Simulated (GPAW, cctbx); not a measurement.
## NaCuS2: deformation density and structure factors from DFT

Aim: compute the bonding part of the density of NaCuS2, find which reflections carry it, and see how it biases an ordinary refinement.

The start was made by putting kin elements into a known structure type; the compound need not exist, or be stable, in this form. All numbers below are calculated.

## Step 1: Find the equilibrium geometry

The density hangs on the geometry, so cell and atoms are relaxed first, with the symmetry held. The cutoff is set higher than for the density because stress converges slowly with plane waves.

Settings: GPAW 26.7.0, PBE, 570 eV, 4×3×4 k-points (along the axes of the calculation cell), Fermi–Dirac width 0.05 eV, BFGS to 0.03 eV/Å.

```text
cell
1.0
     4.154000000    0.000000000    0.000000000
     0.000000000    0.000000000   -6.263000000
    -2.077000000    6.436000000    0.000000000
Cu S Na
2 4 2
Direct
0.995500000 0.250000000 0.991000000
0.004500000 0.750000000 0.009000000
0.113400000 0.010000000 0.226800000
0.886600000 0.990000000 0.773200000
0.113400000 0.490000000 0.226800000
0.886600000 0.510000000 0.773200000
0.717300000 0.250000000 0.434600000
0.282700000 0.750000000 0.565400000
```

```console
$ OMP_NUM_THREADS=1 mpirun -n 4 gpaw python run.py > gpaw.log
```

```text
BFGS:    0      -29.355320        1.598449
BFGS:    1      -29.444945        1.402158
BFGS:    2      -29.644101        0.685078
BFGS:    3      -29.675034        0.504847
...
BFGS:   22      -30.054589        0.061598
BFGS:   23      -30.057165        0.043554
BFGS:   24      -30.058448        0.016122
cell  4.7030 6.6065 6.7497  90.00 110.39 90.00
volume 196.576 A^3, largest force 0.014 eV/A, largest stress 0.11 GPa
```

The cell moved far, while the k-mesh and basis were chosen for the start, so the final shape may be somewhat biased.

After 24 steps the volume has changed by +17.4 % and the energy by -0.703 eV; the largest stress left is 0.11 GPa. It took 12 min on 4 cores of Arm Neoverse V2 (shared host), peak memory 1.6 GiB.

Relaxed structure: Cmcm (no. 63), a = 4.7030 Å, b = 12.6536 Å, c = 6.6065 Å, α = 90.00°, β = 90.00°, γ = 90.00°.

| atom | mult. | x | y | z |
| --- | --- | --- | --- | --- |
| Cu1 | 4 | 0 | 0.9969 | 3/4 |
| S1 | 8 | 1/2 | 0.6169 | 0.9949 |
| Na1 | 4 | 0 | 0.6831 | 3/4 |

## Step 2: Density and charge transfer

X-rays see the whole electron density, so the PAW density is rebuilt with its core regions. Subtracting spherical free atoms from the same code cancels the cores and leaves the deformation density Δρ, the part due to bonding.

Settings: PBE, 450 eV, 4×3×4 k-points (along the axes of the calculation cell), Fermi–Dirac width 0.05 eV; primitive cell of 8 atoms.

```console
$ OMP_NUM_THREADS=1 mpirun -n 4 gpaw python run.py > gpaw.log
```

```text
|iter:   1|       0s |  -37.180723 | +0.20 |       |
|iter:   2|       2s |  -32.842283 | -0.70 | -0.91 |
|iter:   3|       4s |  -30.125989 | -0.76 | -1.05 |
...
|iter:   9|      17s |  -29.943088c| -6.32 | -3.81 |
|iter:  10|      19s |  -29.943088c| -7.11 | -4.19c|
|iter:  11|      21s |  -29.943088c| -7.90c| -4.51c|
```

```text
gpts.py:43: UserWarning: Initial realspace grid (24,35,35) inconsistent with symmetries.
gpts.py:43: UserWarning: Initial realspace grid (24,35,35) inconsistent with symmetries.
gpts.py:43: UserWarning: Initial realspace grid (24,35,35) inconsistent with symmetries.
gpts.py:43: UserWarning: Initial realspace grid (24,35,35) inconsistent with symmetries.
gpts.py:70: UserWarning: Using symmetrized grid: (35,35,35).
gpts.py:70: UserWarning: Using symmetrized grid: (35,35,35).
gpts.py:70: UserWarning: Using symmetrized grid: (35,35,35).
gpts.py:70: UserWarning: Using symmetrized grid: (35,35,35).
grid (70, 70, 70)  electrons 144.000  moved by bonding 1.765 e
deformation density beyond 0.5 A of the nuclei: max 0.136, min -0.655 e/A^3
atom        x       y       z   Voronoi charge  moment
Cu1    0.9969  0.2500  0.9938      0.243       0.00
Cu2    0.0031  0.7500  0.0062      0.243       0.00
S 3    0.1169  0.0051  0.2338     -0.241       0.00
S 4    0.8831  0.9949  0.7662     -0.241       0.00
S 5    0.1169  0.4949  0.2338     -0.241       0.00
S 6    0.8831  0.5051  0.7662     -0.241       0.00
Na7    0.6831  0.2500  0.3662      0.240       0.00
Na8    0.3169  0.7500  0.6338      0.240       0.00
mean inner potential of superposed free atoms 10.070 V
total magnetic moment 0.000 muB
```

Deformation density in a plane through the shortest contact of the Cu atom at the origin, in 0.01 e/Å³ (clipped at ±99); x from -1.6 to 3.8 Å, y from 2.4 down to -2.4 Å:

```text
  7  10  -1   .   .  -2   0   0  -1  -2  -1   0   0  -1  -2  -1
  6   9  -6   .   .  -7  -3  -1  -1  -2  -2  -1  -1  -1  -1  -1
  3   3  -7  -7   4   4   1  -1  -1  -1  -1  -1  -1  -1  -1  -1
  2   1   2   7  13   9   3   1   0  -1  -1   0   1   0   0  -1
  0   2   2   2  -4  -4   0   2   2  -1  -4   0   2   1   0  -1
 -5   5   2  -7   .   . -10   5   9   1  -7   .   1   0   0  -1
  0  12   1 -67   .   . -48   5  13   1   .   .  -7  -3  -1  -1
  1  10   3 -10   .   .  -7   4   5  -8  -9   .  -4  -3  -2  -1
 -2   3   2   0  -5  -4   2   2   1  -1   2  10   7   2   0  -1
 -2   0   1   4  10  12   5   1   2   3   7   9   6   2   1   0
 -1  -1  -1   0   3   0  -9  -3   3   1  -7 -38 -12  -2   4   5
 -1  -1  -2  -5   .   .   .   1  10  -2 -23   .   . -22   8  11
 -1  -1  -1  -2   .   .   .   7  12  -3 -48   .   . -17   6   7
```

Atoms in or within 0.15 Å of the plane: Cu (0.0, 0.0), Cu (2.5, -2.2), S (0.2, -2.2), S (2.2, 0.0), S (-0.3, 2.2) Å. Dots mark points within about 0.45 Å of a nucleus; large values next to them are atomic features.

S gains most (-0.24 e) and Cu loses most (+0.24 e); S is the most electronegative element, but the order of the others doesn't follow electronegativity. Such charges fall far short of formal ones, since overlapping free atoms already put density on their neighbours. Along the shortest contact from the Cu atom at the map's origin, Cu–S at 2.22 Å, Δρ is +0.12 e/Å³ at the midpoint and highest, +0.13, 1.21 Å from Cu (points within 0.5 Å of a nucleus left out): a bond charge, the mark of covalency. At the midpoints of other shortest contacts it is +0.01 (S–S, 2.96 Å), +0.02 (S–Na, 2.98 Å), +0.01 (Cu–Cu, 3.30 Å) and 0.00 (Cu–Na, 3.33 Å) e/Å³. Point values carry grid noise of about 0.01 e/Å³. The run needed 11 iterations, 30 s.

## Step 3: From the density to structure factors

The Fourier components of Δρ, added to those of the free atoms, give the static X-ray structure factors; the Mott–Bethe relation turns them into the Fourier components V of the potential that fast electrons feel.

```text
static structure factors of the conventional cell: F in electrons, V (Mott-Bethe) in volts
   h  k  l      d  |F| table  |F| free   |F| DFT   change   |V| free  |V| DFT  change %
   0  2  0  6.3268    95.922    95.811    95.709   -0.102     1.763    1.811      2.7
   0  2  1  4.5694    28.033    28.067    28.171    0.105     1.049    1.023     -2.4
   1  1  0  4.4084   172.657   172.451   173.049    0.598     4.661    4.526     -2.9
   1  1  1  3.6669    33.402    33.400    33.248   -0.152     0.982    1.006      2.4
   0  0  2  3.3032    37.156    36.654    34.154   -2.500     0.559    0.241    -56.9
   0  4  0  3.1634     0.543     1.055     3.450    2.395     1.575    1.295    -17.7
   1  3  0  3.1400    75.697    75.173    74.149   -1.024     0.789    0.907     14.9
   0  2  2  2.9282    65.350    64.917    64.435   -0.482     0.865    0.913      5.6
   0  4  1  2.8532    41.455    41.333    41.260   -0.073     1.000    1.007      0.7
   1  3  1  2.8360     7.335     7.341     7.469    0.128     0.248    0.236     -4.8
   1  1  2  2.6435    14.286    13.669    12.722   -0.946     0.852    0.774     -9.1
   2  0  0  2.3515   211.199   210.592   209.048   -1.544     4.990    5.090      2.0
   0  4  2  2.2847   170.628   170.167   169.898   -0.269     4.000    4.016      0.4
   1  3  2  2.2759   171.878   171.190   170.842   -0.348     3.746    3.767      0.6
```

The largest X-ray change is -2.50 e on 002, 6.8 % of |F|. For electrons V goes as (Z − F)/g², so a change of F counts against Z − F, which is small at low angle and wherever the atoms' terms cancel: |V| of 002 moves by -56.9 % (0.56 to 0.24 V) against -6.8 % in |F|. These compare absolute values; so weak a component may also change sign. The last three rows still change by up to 1.54 e; the table stops while the angles are still low. The tabulated Hartree–Fock atoms differ from the free DFT atoms by up to 0.69 e, so the choice of reference atom matters too.

## Step 4: Which functional?

The same geometry is run with other functionals, to see whether the bonding signal is larger than the spread between approximations. Free atoms are LDA for LDA and PBE otherwise. Any other changed setting is in the row's label.

| run | ΔF 002 (e) | ΔF 040 (e) | ΔF 200 (e) | q(S) (e) | moved (e) | time |
| --- | --- | --- | --- | --- | --- | --- |
| PBE | -2.500 | +2.395 | -1.544 | -0.241 | 1.765 | 30 s |
| LDA | -2.316 | +2.209 | -1.511 | -0.220 | 1.658 | 29 s |
| revPBE | -2.583 | +2.482 | -1.553 | -0.255 | 1.849 | 30 s |

At the base's settings ΔF(002) spans -2.583 to -2.316 e, a spread of 11 % of the PBE value; over the three listed reflections the spread is at most 11 %, so sign and size hold across the functionals. Times are from shared hosts.

## Step 5: Refining ordinary atoms against data with bonding

Routine crystallography fits spherical atoms. To see the bias, intensities are simulated from tabulated atoms plus the DFT change ΔF, so that bonding alone can misfit (6500 reflections of the full sphere, merged to the counts below, to 0.5 Å, 1.5 % proportional noise plus counting noise, assumed isotropic U as listed, Δρ smeared by the mean U) and refined with cctbx over different ranges.

```
                    range  data      R1  GooF  U Cu1 (true 0.0071)  U S1 (true 0.0087)  U Na1 (true 0.0096)  largest shift (Å)  Δρ max, min (e/Å³)
                 all data   942  0.0089  1.18               0.0070              0.0086               0.0094             0.0001         0.28, -0.64
 low resolution, d > 0.84   214  0.0074  1.53               0.0068              0.0083               0.0092             0.0004         0.17, -0.17
     high order, d < 0.75   645  0.0103  1.05               0.0071              0.0087               0.0095             0.0002         0.20, -0.39
occupancies free, d > 0.7   364  0.0070  1.25               0.0068              0.0087               0.0097             0.0004         0.27, -0.22
```

With all data GooF is 1.18, diluted by the many high-angle data; the misfit shows at low resolution; the top residual peak lies 0.32 Å from Cu and 2.21 Å from S. U of S1 is off by -5 % at low resolution and by +0 % from high-order data, where mostly the cores scatter (GooF 1.05). With Cu1 held at 1 and the scale free, the other occupancies refine to S1 1.007(0.001) and Na1 1.009(0.002), on sites that are all full: they absorb part of the misfit, and only ratios to the fixed site mean anything.

## Step 6: Answer

Bonding moves 1.76 e in the primitive cell of NaCuS2 and changes the structure factors of the conventional cell in the table above by at most 2.50 e (002, 6.8 %), and among reflections above 2 % of the strongest by up to 6.9 % (112). The shortest bond, Cu–S, has Δρ = +0.12 e/Å³ at its midpoint, a covalent bond charge. At the base's settings ΔF(002) spans -2.583 to -2.316 e, a spread of 11 % of the PBE value; over the three listed reflections the spread is at most 11 %, so sign and size hold across the functionals. With all data GooF is 1.18, diluted by the many high-angle data. Limits: static density, frozen cores, no spin–orbit coupling; no Hubbard U on Cu.

[Outputs are excerpts: Python notices, other lines and further rows are left out; steps that failed or that the build refused (PBEsol, TPSS) are not shown.]

[Logs are printed without paths, hosts, clocks, repeated set-up lines and the standing remarks that a program may print on its own settings, such as how far it seeks lower states.]
